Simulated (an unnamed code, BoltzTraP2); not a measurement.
## CsCuI2 (invented, alpha-NaFeO2 type): deformation potentials from strained cells

Wanted: volume and shear deformation potentials of CsCuI2 (invented, alpha-NaFeO2 type), with elastic constants from the same runs. The cell was relaxed beforehand at this level; its volume lies 15.2 % under that of the starting entry.

Program: the unnamed code. Level of theory: DFT PBEsol, scalar-relativistic, plane waves, PAW. Results are calculated unless marked as measured.

## (1) Set-up

It takes space group R-3m (No. 166, trigonal). The conventional cell has a = 4.352 Å, b = 4.352 Å, c = 24.818 Å, α = 90.00°, β = 90.00°, γ = 120.00°. Nearest to Cs lie 6 I at 3.69 Å. Nearest to Cu lie 6 I at 2.90 Å. I has 3 Cu at 2.90 Å and 3 Cs at 3.69 Å nearest. Farther neighbours and most contacts between anions are not listed.

## (2) Tighter thresholds

The runs that follow take small differences, which need a base closer to rest than an ordinary relaxation gives.

File input.yaml:

```yaml
crystal:
  lattice:
    - [2.1760694244, 1.2563542679, 8.2726368587]
    - [-2.1760694244, 1.2563542679, 8.2726368587]
    - [0.0, -2.5127085358, 8.2726368587]
  atoms:
    - { symbol: Cs, position: [1.0, 0.0, 0.0] }
    - { symbol: Cu, position: [0.5, 0.5, 0.5] }
    - { symbol: I, position: [0.2246214725, 0.2246214725, 0.2246214725] }
    - { symbol: I, position: [0.7753785275, 0.7753785275, 0.7753785275] }
kpoints:
  mp_grid: { grid: [9, 9, 9] }
hamiltonian:
  xc: pbesol
scf:
  occupations: { method: fixed }
output:
  forces: true
  stress: true
  eigenvalues: true
relax:
  adjacent_minimum: "off"
  f_tol: 0.001
  max_steps: 60
  cell: { stress_tol: 0.01 }
```

Started as:

```
$ dft run input.yaml --threads 2 --pin off --max-ram 5120MiB --backend cpu --events-out ev --progress --plain --runs-dir out
```

Numbers of over 12 decimals in the logs are rounded to 6 here.

The log of the run:

```text
[...]
cell:  # Å, volume = 135.7001 Å³
    - [2.176069, 1.256354, 8.2726368587]
    - [-2.176069, 1.256354, 8.2726368587]
    - [0.0, -2.512709, 8.2726368587]
  atoms:
    - { symbol: Cs, position: [1.0, 0.0, 0.0] }
    - { symbol: Cu, position: [0.5, 0.5, 0.500000] }
    - { symbol: I, position: [0.2246214725, 0.2246214725, 0.224621] }
    - { symbol: I, position: [0.775379, 0.775379, 0.775379] }
[key lines of the parts left out:]
SCF converged after 8 iterations
Free energy (F): -27041.509207 eV
Fermi energy:    7.528489 eV
P = ⅓ Tr σ = 0.0019 GPa (0.019 kbar)
```

Wall time 17 s (2 threads of Intel Xeon 6975P-C (Granite Rapids), shared host); peak memory 0.72 GiB.

Little changed from the start: no atom moved by 0.005 Å and no cell edge by 0.1 %.

Numbers from this step:

```
free energy                         : -27041.5092 eV
pressure                            : 0.001874 GPa
energy per atom                     : -6760.3773 eV
volume per atom                     : 33.93 Å³
VBM k                               : 0.4444, 0.4444, 0.4444
CBM k                               : 0, 0, 0
gap on the ground-state mesh        : 1.338 eV
direct gap on the ground-state mesh : 1.410 eV
```

## (3) Effective masses

Central differences along 13 directions give the curvature at each extremum. Two step lengths are used, which the caption names.

File input.yaml:

```yaml
crystal:
  lattice:
    - [2.1760694244, 1.2563542679, 8.2726368587]
    - [-2.1760694244, 1.2563542679, 8.2726368587]
    - [0.0, -2.5127085359, 8.2726368587]
  atoms:
    - { symbol: Cs, position: [1.0, 0.0, 0.0] }
    - { symbol: Cu, position: [0.5, 0.5, 0.5] }
    - { symbol: I, position: [0.2246214725, 0.2246214725, 0.2246214725] }
    - { symbol: I, position: [0.7753785275, 0.7753785275, 0.7753785275] }
kpoints:
  mp_grid: { grid: [9, 9, 9] }
hamiltonian:
  xc: pbesol
scf:
  occupations: { method: gaussian, width: 0.01 }
  n_extra_bands: 10
output:
  eigenvalues: true
  eigenstates:
    kpoints:
      - [0.0, 0.0, 0.0]
      - [0.002770658, -0.002770658, 0.0]
      - [0.00159964, 0.00159964, -0.00319928]
      - [0.010533048, 0.010533048, 0.010533048]
      - [0.003090267, -0.000828035, -0.002262232]
      - [0.000828035, -0.003090267, 0.002262232]
      - [0.009407141, 0.005488839, 0.00744799]
      - [-0.005488839, -0.009407141, -0.00744799]
      [... 204 more points cut here ...]
checkpoint:
  read: start.run
  write: ck
  compress: false
  write_wavefunctions: false
  write_every: 100000
```

The log of the run:

```text
Warning: checkpoint.read: basis.xc_grid differs: saved 2, current 1 (points along each axis for each point of the dense box; where the key is left out runs that use forces, runs that use the stress, dielectric runs by a finite field, finite-displacement phonons, runs of phonons.displacement_patterns under a GGA or a meta-GGA, phonons by method: dfpt, dielectric runs by the response, runs on support functions, runs on [...]
[...]
--- Band table (eV; the first three rows and the last of 85) ---
  k-point 0: bands = [... 27 lower, 6.3978, 6.5430, 7.4566, 7.4566, 8.8666, 10.4148, 10.8518, 11.9082, ... 6 higher]
  k-point 1: bands = [... 27 lower, 6.5003, 6.6202, 7.3139, 7.4449, 9.3011, 10.6617, 11.1011, 11.7847, ... 6 higher]
  k-point 2: bands = [... 27 lower, 6.5553, 6.6453, 7.0878, 7.4452, 9.9362, 10.5850, 10.9548, 12.1094, ... 6 higher]
  k-point 84: bands = [... 27 lower, 6.4924, 6.6610, 7.2979, 7.4694, 9.9034, 10.2135, 11.2059, 11.6134, ... 6 higher]
[key lines of the parts left out:]
SCF converged after 3 iterations
Free energy (F): -27041.509209 eV
Fermi energy:    8.197585 eV
```

Wall time 17 s (2 threads); peak memory 0.85 GiB; 34 s of CPU time.

This step gave:

```
gap                             : 1.336 eV
least direct gap at the extrema : 1.41 eV
```

Principal masses from central differences at 0.008 and 0.03 1/Å; none where several bands meet, where no mass tensor could be fitted or where the gap at the point is too small for a parabola. Band extrema:

```csv
band,point,k1,k2,k3,valleys in the zone,degeneracy,E - E_VBM (eV),direct gap there (eV),m1 (m_e),m2 (m_e),m3 (m_e),DOS mass of one valley (m_e),conductivity mass (m_e),non-parabolicity (1/eV)
conduction,Γ,0,0,0,1,1,1.336,1.41,0.25,0.25,0.251,0.25,0.25,-
conduction,F,0,-0.5,-0.5,3,1,1.8,1.943,0.343,0.378,0.68,0.445,0.427,-
valence,T,-0.5,-0.5,-0.5,1,2,0,2.174,-,-,-,-,-,-
valence,L,0,0,-0.5,3,1,-0.0276,2.341,0.461,1.74,10.4,2.03,1.06,-
```

The refined gap is 1.336 eV, within a few meV of the value on the ground-state mesh. Spin–orbit coupling is left out, and with these heavy atoms it can move the edges and change the masses.

## (4) Strained cell: uniform, +0.5 %

Uniform scaling of the cell gives the volume potentials and the stiffness against it.

The cell differs from the one that the last finished run ended in (a 8.646 → 8.689 Å, b 8.646 → 8.689 Å, c 8.646 → 8.689 Å).

File input.yaml:

```yaml
crystal:
  lattice:
    - [2.1869497715, 1.2626360393, 8.314000043]
    - [-2.1869497715, 1.2626360393, 8.314000043]
    - [0.0, -2.5252720785, 8.314000043]
  atoms:
    - { symbol: Cs, position: [1.0, 0.0, 0.0] }
    - { symbol: Cu, position: [0.5, 0.5, 0.5] }
    - { symbol: I, position: [0.2246214725, 0.2246214725, 0.2246214725] }
    - { symbol: I, position: [0.7753785275, 0.7753785275, 0.7753785275] }
kpoints:
  mp_grid: { grid: [6, 6, 6] }
hamiltonian:
  xc: pbesol
scf:
  occupations: { method: gaussian, width: 0.01 }
  n_extra_bands: 8
output:
  forces: true
  stress: true
  eigenvalues: true
  eigenstates:
    kpoints:
      - [0.0, 0.0, 0.0]
      - [0.0, 0.5, 0.5]
      - [0.5, 0.0, 0.5]
      - [0.5, 0.5, 0.0]
      - [0.5, 0.5, 0.5]
  write_potential: true
  volumetric_format: npy
relax:
  adjacent_minimum: "off"
  f_tol: 0.002
  max_steps: 30
```

The log of the run:

```text
[...]
--- Relaxed structure (3 steps of the walk, 3 accepted, 0 SCFs on fresh bases) ---
  F+E_penalty+E_count = -27041.50601480 eV   max|allowed force component| = 2.568e-5 eV/Å
  atoms:
    - { symbol: Cs, position: [1.000000, 0.0, -5.551115123125783e-17] }
    - { symbol: Cu, position: [0.500000, 0.500000, 0.500000] }
    - { symbol: I, position: [0.224480, 0.224480, 0.224480] }
    - { symbol: I, position: [0.775520, 0.775520, 0.775520] }
[key lines of the parts left out:]
SCF converged after 6 iterations
Free energy (F): -27041.506015 eV
Fermi energy:    8.001471 eV
P = ⅓ Tr σ = -0.3698 GPa (-3.698 kbar)
```

Elapsed: 11 s, on 2 threads; peak memory 0.57 GiB.

No atom moved by 0.005 Å in the relaxation.

From the run's Fermi level; bands 1 to 31 are filled. Levels at the listed points:

```
 k1   k2   k3  band 29 (eV)  band 30 (eV)  band 31 (eV)  band 32 (eV)  band 33 (eV)  band 34 (eV)
  0    0    0         -1.61       -0.7208       -0.7208        0.6511         2.214         2.678
  0  0.5  0.5        -1.668        -1.025       -0.7864         1.153         1.581          3.45
0.5    0  0.5        -1.668        -1.025       -0.7864         1.153         1.581          3.45
0.5  0.5    0        -1.668        -1.025       -0.7864         1.153         1.581          3.45
0.5  0.5  0.5        -1.598       -0.6512       -0.6512         1.524         1.945         2.651
```

The pressure is -0.37 GPa.

## (5) Strained cell: uniform, -0.5 %

The same strain reversed: the difference of the two runs gives the linear term.

The cell differs from the one that the last finished run ended in (a 8.689 → 8.603 Å, b 8.689 → 8.603 Å, c 8.689 → 8.603 Å).

Changes to input.yaml since step 4:

```diff
@@ -2,5 +2,5 @@
   lattice:
-    - [2.1869497715, 1.2626360393, 8.314000043]
-    - [-2.1869497715, 1.2626360393, 8.314000043]
-    - [0.0, -2.5252720785, 8.314000043]
+    - [2.1651890772, 1.2500724966, 8.2312736744]
+    - [-2.1651890772, 1.2500724966, 8.2312736744]
+    - [0.0, -2.5001449932, 8.2312736744]
   atoms:
```

The log of the run:

```text
[...]
Crystal: 4 atoms, lattice volume = 133.675 Å³
Basis set: ecut = 420 eV, 2613 PW (Γ), FFT grids on a1−a2, a2, −a2+a3, exchange–correlation on 60×120×60 points (8 copies of the dense FFT grid, shifted against one another)
Bands: 39, of which v1, the nominal top of the filled ones, is band 31 counted from 1 (30 counted from 0)
Symmetry: 12 space group operations
[...]
--- Relaxed structure (3 steps of the walk, 3 accepted, 0 SCFs on fresh bases) ---
  F+E_penalty+E_count = -27041.50574998 eV   max|allowed force component| = 1.961e-5 eV/Å
  atoms:
    - { symbol: Cs, position: [1.0, 0.0, -5.551115123125783e-17] }
    - { symbol: Cu, position: [0.500000, 0.500000, 0.500000] }
    - { symbol: I, position: [0.224768, 0.224768, 0.224768] }
    - { symbol: I, position: [0.775232, 0.775232, 0.775232] }
[key lines of the parts left out:]
SCF converged after 6 iterations
Free energy (F): -27041.505750 eV
Fermi energy:    8.400420 eV
P = ⅓ Tr σ = 0.4152 GPa (4.152 kbar)
```

The job ended after 10 s (2 threads; peak memory 0.57 GiB; 20 s of CPU time).

No atom moved by 0.005 Å in the relaxation.

From the run's Fermi level; bands 1 to 31 are filled. Levels at the listed points:

```csv
k1,k2,k3,band 29 (eV),band 30 (eV),band 31 (eV),band 32 (eV),band 33 (eV),band 34 (eV)
0,0,0,-1.703,-0.7633,-0.7633,0.6844,2.218,2.628
0,0.5,0.5,-1.764,-1.079,-0.8351,1.11,1.509,3.455
0.5,0,0.5,-1.764,-1.079,-0.8351,1.11,1.509,3.455
0.5,0.5,0,-1.764,-1.079,-0.8351,1.11,1.509,3.455
0.5,0.5,0.5,-1.688,-0.6845,-0.6845,1.486,2.038,2.659
```

The pressure is 0.42 GPa.

## (6) Strained cell: along x, +0.5 %

A stretch along x gives the potentials and stresses for that axis.

The cell differs from the one that the last finished run ended in (a 8.603 → 8.649 Å, b 8.603 → 8.649 Å, c 8.603 → 8.646 Å).

Changes to input.yaml since step 5:

```diff
@@ -2,5 +2,5 @@
   lattice:
-    - [2.1651890772, 1.2500724966, 8.2312736744]
-    - [-2.1651890772, 1.2500724966, 8.2312736744]
-    - [0.0, -2.5001449932, 8.2312736744]
+    - [2.1869497715, 1.2563542679, 8.2726368587]
+    - [-2.1869497715, 1.2563542679, 8.2726368587]
+    - [0.0, -2.5127085359, 8.2726368587]
   atoms:
```

The log of the run:

```text
[...]
Crystal: 4 atoms, lattice volume = 136.379 Å³
Basis set: ecut = 420 eV, 2693 PW (Γ), FFT grids on a1−a2, a2, −a2+a3, exchange–correlation on 60×120×60 points (8 copies of the dense FFT grid, shifted against one another)
Bands: 39, of which v1, the nominal top of the filled ones, is band 31 counted from 1 (30 counted from 0)
Symmetry: 4 space group operations
[...]
--- Relaxed structure (4 steps of the walk, 4 accepted, 0 SCFs on fresh bases) ---
  F+E_penalty+E_count = -27041.50828447 eV   max|allowed force component| = 4.574e-4 eV/Å
  atoms:
    - { symbol: Cs, position: [1.0, 5.551115123125783e-17, -5.551115123125783e-17] }
    - { symbol: Cu, position: [0.500000, 0.500000, 0.5] }
    - { symbol: I, position: [0.226328, 0.226328, 0.221083] }
    - { symbol: I, position: [0.773672, 0.773672, 0.778917] }
[key lines of the parts left out:]
SCF converged after 2 iterations
Free energy (F): -27041.508284 eV
Fermi energy:    8.137580 eV
P = ⅓ Tr σ = -0.1077 GPa (-1.077 kbar)
```

Elapsed: 24 s, on 2 threads; peak memory 0.67 GiB; 47 s of CPU time.

Relaxation path:

```csv
step,energy less that of the first step (eV),largest force component (eV/Å)
1,0.0000,0.0142
2,-0.0001,0.0103
3,-0.0002,0.0005
4,-0.0002,0.0005
```

Forces are held to the 4 operations that the run works with; a distortion that breaks them can't arise in this run.

The atoms that moved most (Å):

| atom | dx | dy | dz | length |
| --- | --- | --- | --- | --- |
| I4 | 0.000 | -0.013 | 0.001 | 0.013 |
| I3 | 0.000 | 0.013 | -0.001 | 0.013 |

Final coordinates:

```xyz
4
Lattice="2.1869 1.2564 8.2726 -2.1869 1.2564 8.2726 0.0000 -2.5127 8.2726" Properties=species:S:1:pos:R:3 pbc="T T T"
Cs    2.1869    1.2564    8.2726
Cu    0.0000    0.0000   12.4090
I     0.0000    0.0132    5.5736
I     0.0000   -0.0132   19.2443
```

From the run's Fermi level; bands 1 to 31 are filled. Levels at the listed points:

| k1 | k2 | k3 | band 29 (eV) | band 30 (eV) | band 31 (eV) | band 32 (eV) | band 33 (eV) | band 34 (eV) |
| --- | --- | --- | --- | --- | --- | --- | --- | --- |
| 0 | 0 | 0 | -1.649 | -0.7596 | -0.7334 | 0.6606 | 2.212 | 2.648 |
| 0 | 0.5 | 0.5 | -1.708 | -1.057 | -0.8051 | 1.143 | 1.554 | 3.443 |
| 0.5 | 0 | 0.5 | -1.708 | -1.057 | -0.8051 | 1.143 | 1.554 | 3.443 |
| 0.5 | 0.5 | 0 | -1.713 | -1.045 | -0.8275 | 1.132 | 1.549 | 3.446 |
| 0.5 | 0.5 | 0.5 | -1.637 | -0.6862 | -0.6606 | 1.515 | 1.961 | 2.644 |

## (7) Strained cell: along x, -0.5 %

The same strain reversed: the difference of the two runs gives the linear term.

The cell differs from the one that the last finished run ended in (γ 29.3 → 29.0°; other edges change by under 0.2 %).

Changes to input.yaml since step 6:

```diff
@@ -2,4 +2,4 @@
   lattice:
-    - [2.1869497715, 1.2563542679, 8.2726368587]
-    - [-2.1869497715, 1.2563542679, 8.2726368587]
+    - [2.1651890772, 1.2563542679, 8.2726368587]
+    - [-2.1651890772, 1.2563542679, 8.2726368587]
     - [0.0, -2.5127085359, 8.2726368587]
```

The log of the run:

```text
[...]
Crystal: 4 atoms, lattice volume = 135.022 Å³
Basis set: ecut = 420 eV, 2653 PW (Γ), FFT grids on a1−a2, a2, −a2+a3, exchange–correlation on 60×120×60 points (8 copies of the dense FFT grid, shifted against one another)
Bands: 39, of which v1, the nominal top of the filled ones, is band 31 counted from 1 (30 counted from 0)
Symmetry: 4 space group operations
[...]
--- Relaxed structure (4 steps of the walk, 4 accepted, 0 SCFs on fresh bases) ---
  F+E_penalty+E_count = -27041.50816963 eV   max|allowed force component| = 1.891e-3 eV/Å
  atoms:
    - { symbol: Cs, position: [1.0, 5.551115123125783e-17, -5.551115123125783e-17] }
    - { symbol: Cu, position: [0.500000, 0.500000, 0.5] }
    - { symbol: I, position: [0.223198, 0.223198, 0.227660] }
    - { symbol: I, position: [0.776802, 0.776802, 0.772340] }
[key lines of the parts left out:]
SCF converged after 2 iterations
Free energy (F): -27041.508170 eV
Fermi energy:    8.273051 eV
P = ⅓ Tr σ = 0.1271 GPa (1.271 kbar)
```

It took 25 s on 2 threads; peak memory 0.66 GiB; 48 s of CPU time.

Step by step:

```
step  energy less that of the first step (eV)  largest force component (eV/Å)
   1                                   0.0000                          0.0139
   2                                  -0.0001                          0.0098
   3                                  -0.0002                          0.0019
   4                                  -0.0002                          0.0019
```

Forces are held to the 4 operations that the run works with; a distortion that breaks them can't arise in this run.

The atoms that moved most (Å):

```
atom     dx      dy      dz  length
  I3  0.000  -0.011   0.002   0.011
  I4  0.000   0.011  -0.002   0.011
```

Final coordinates:

```cif
data_structure
_symmetry_space_group_name_H-M 'P 1'
_symmetry_Int_Tables_number 1
_cell_length_a 8.6431
_cell_length_b 8.6431
_cell_length_c 8.6458
_cell_angle_alpha 29.123
_cell_angle_beta 29.123
_cell_angle_gamma 29.016
_cell_volume 135.02
loop_
_atom_site_label
_atom_site_type_symbol
_atom_site_fract_x
_atom_site_fract_y
_atom_site_fract_z
_atom_site_occupancy
Cs1 Cs 0.00000 0.00000 0.00000 1
Cu2 Cu 0.50000 0.50000 0.50000 1
I3 I 0.22320 0.22320 0.22766 1
I4 I 0.77680 0.77680 0.77234 1
```

From the run's Fermi level; bands 1 to 31 are filled. Levels at the listed points:

```
 k1   k2   k3  band 29 (eV)  band 30 (eV)  band 31 (eV)  band 32 (eV)  band 33 (eV)  band 34 (eV)
  0    0    0        -1.675       -0.7624       -0.7377        0.6629         2.209         2.646
  0  0.5  0.5        -1.734         -1.06       -0.8279         1.108         1.525         3.447
0.5    0  0.5        -1.734         -1.06       -0.8279         1.108         1.525         3.447
0.5  0.5    0        -1.731        -1.071       -0.8071          1.12         1.531         3.449
0.5  0.5  0.5        -1.661       -0.6869       -0.6629         1.485          2.01         2.651
```

## (8) Strained cell: along z, +0.5 %

A stretch along z gives the potentials and stresses for that axis.

The cell differs from the one that the last finished run ended in (a 8.643 → 8.685 Å, b 8.643 → 8.685 Å, c 8.646 → 8.685 Å).

Changes to input.yaml since step 7:

```diff
@@ -2,5 +2,5 @@
   lattice:
-    - [2.1651890772, 1.2563542679, 8.2726368587]
-    - [-2.1651890772, 1.2563542679, 8.2726368587]
-    - [0.0, -2.5127085359, 8.2726368587]
+    - [2.1760694244, 1.2563542679, 8.314000043]
+    - [-2.1760694244, 1.2563542679, 8.314000043]
+    - [0.0, -2.5127085359, 8.314000043]
   atoms:
```

The log of the run:

```text
[...]
Crystal: 4 atoms, lattice volume = 136.379 Å³
Basis set: ecut = 420 eV, 2679 PW (Γ), FFT grids on a1−a2, a2, −a2+a3, exchange–correlation on 60×120×60 points (8 copies of the dense FFT grid, shifted against one another)
Bands: 39, of which v1, the nominal top of the filled ones, is band 31 counted from 1 (30 counted from 0)
Symmetry: 12 space group operations
[...]
--- Relaxed structure (3 steps of the walk, 3 accepted, 0 SCFs on fresh bases) ---
  F+E_penalty+E_count = -27041.50781979 eV   max|allowed force component| = 2.222e-5 eV/Å
  atoms:
    - { symbol: Cs, position: [1.0, 5.551115123125783e-17, 0.0] }
    - { symbol: Cu, position: [0.5, 0.5, 0.5] }
    - { symbol: I, position: [0.224571, 0.224571, 0.224571] }
    - { symbol: I, position: [0.775429, 0.775429, 0.775429] }
[key lines of the parts left out:]
SCF converged after 5 iterations
Free energy (F): -27041.507820 eV
Fermi energy:    8.135822 eV
P = ⅓ Tr σ = -0.1467 GPa (-1.467 kbar)
```

Elapsed: 8.7 s, on 2 threads; peak memory 0.58 GiB.

From the run's Fermi level; bands 1 to 31 are filled. Levels at the listed points:

| k1 | k2 | k3 | band 29 (eV) | band 30 (eV) | band 31 (eV) | band 32 (eV) | band 33 (eV) | band 34 (eV) |
| --- | --- | --- | --- | --- | --- | --- | --- | --- |
| 0 | 0 | 0 | -1.635 | -0.7243 | -0.7243 | 0.6526 | 2.211 | 2.676 |
| 0 | 0.5 | 0.5 | -1.692 | -1.036 | -0.7945 | 1.126 | 1.555 | 3.454 |
| 0.5 | 0 | 0.5 | -1.692 | -1.036 | -0.7945 | 1.126 | 1.555 | 3.454 |
| 0.5 | 0.5 | 0 | -1.692 | -1.036 | -0.7945 | 1.126 | 1.555 | 3.454 |
| 0.5 | 0.5 | 0.5 | -1.622 | -0.6527 | -0.6527 | 1.493 | 1.994 | 2.657 |

[end of part 1 of 2]

[Launcher and loader lines and one remark on files are left out of these logs.]

[Logs are printed without paths, hosts, clocks, repeated set-up lines and the standing remarks that a program may print on its own settings, such as how far it seeks lower states.]

[Hosts, paths, dates, database ids (printed as entryN), source tags and the programs' standing remarks are cut or masked in the printed files.]
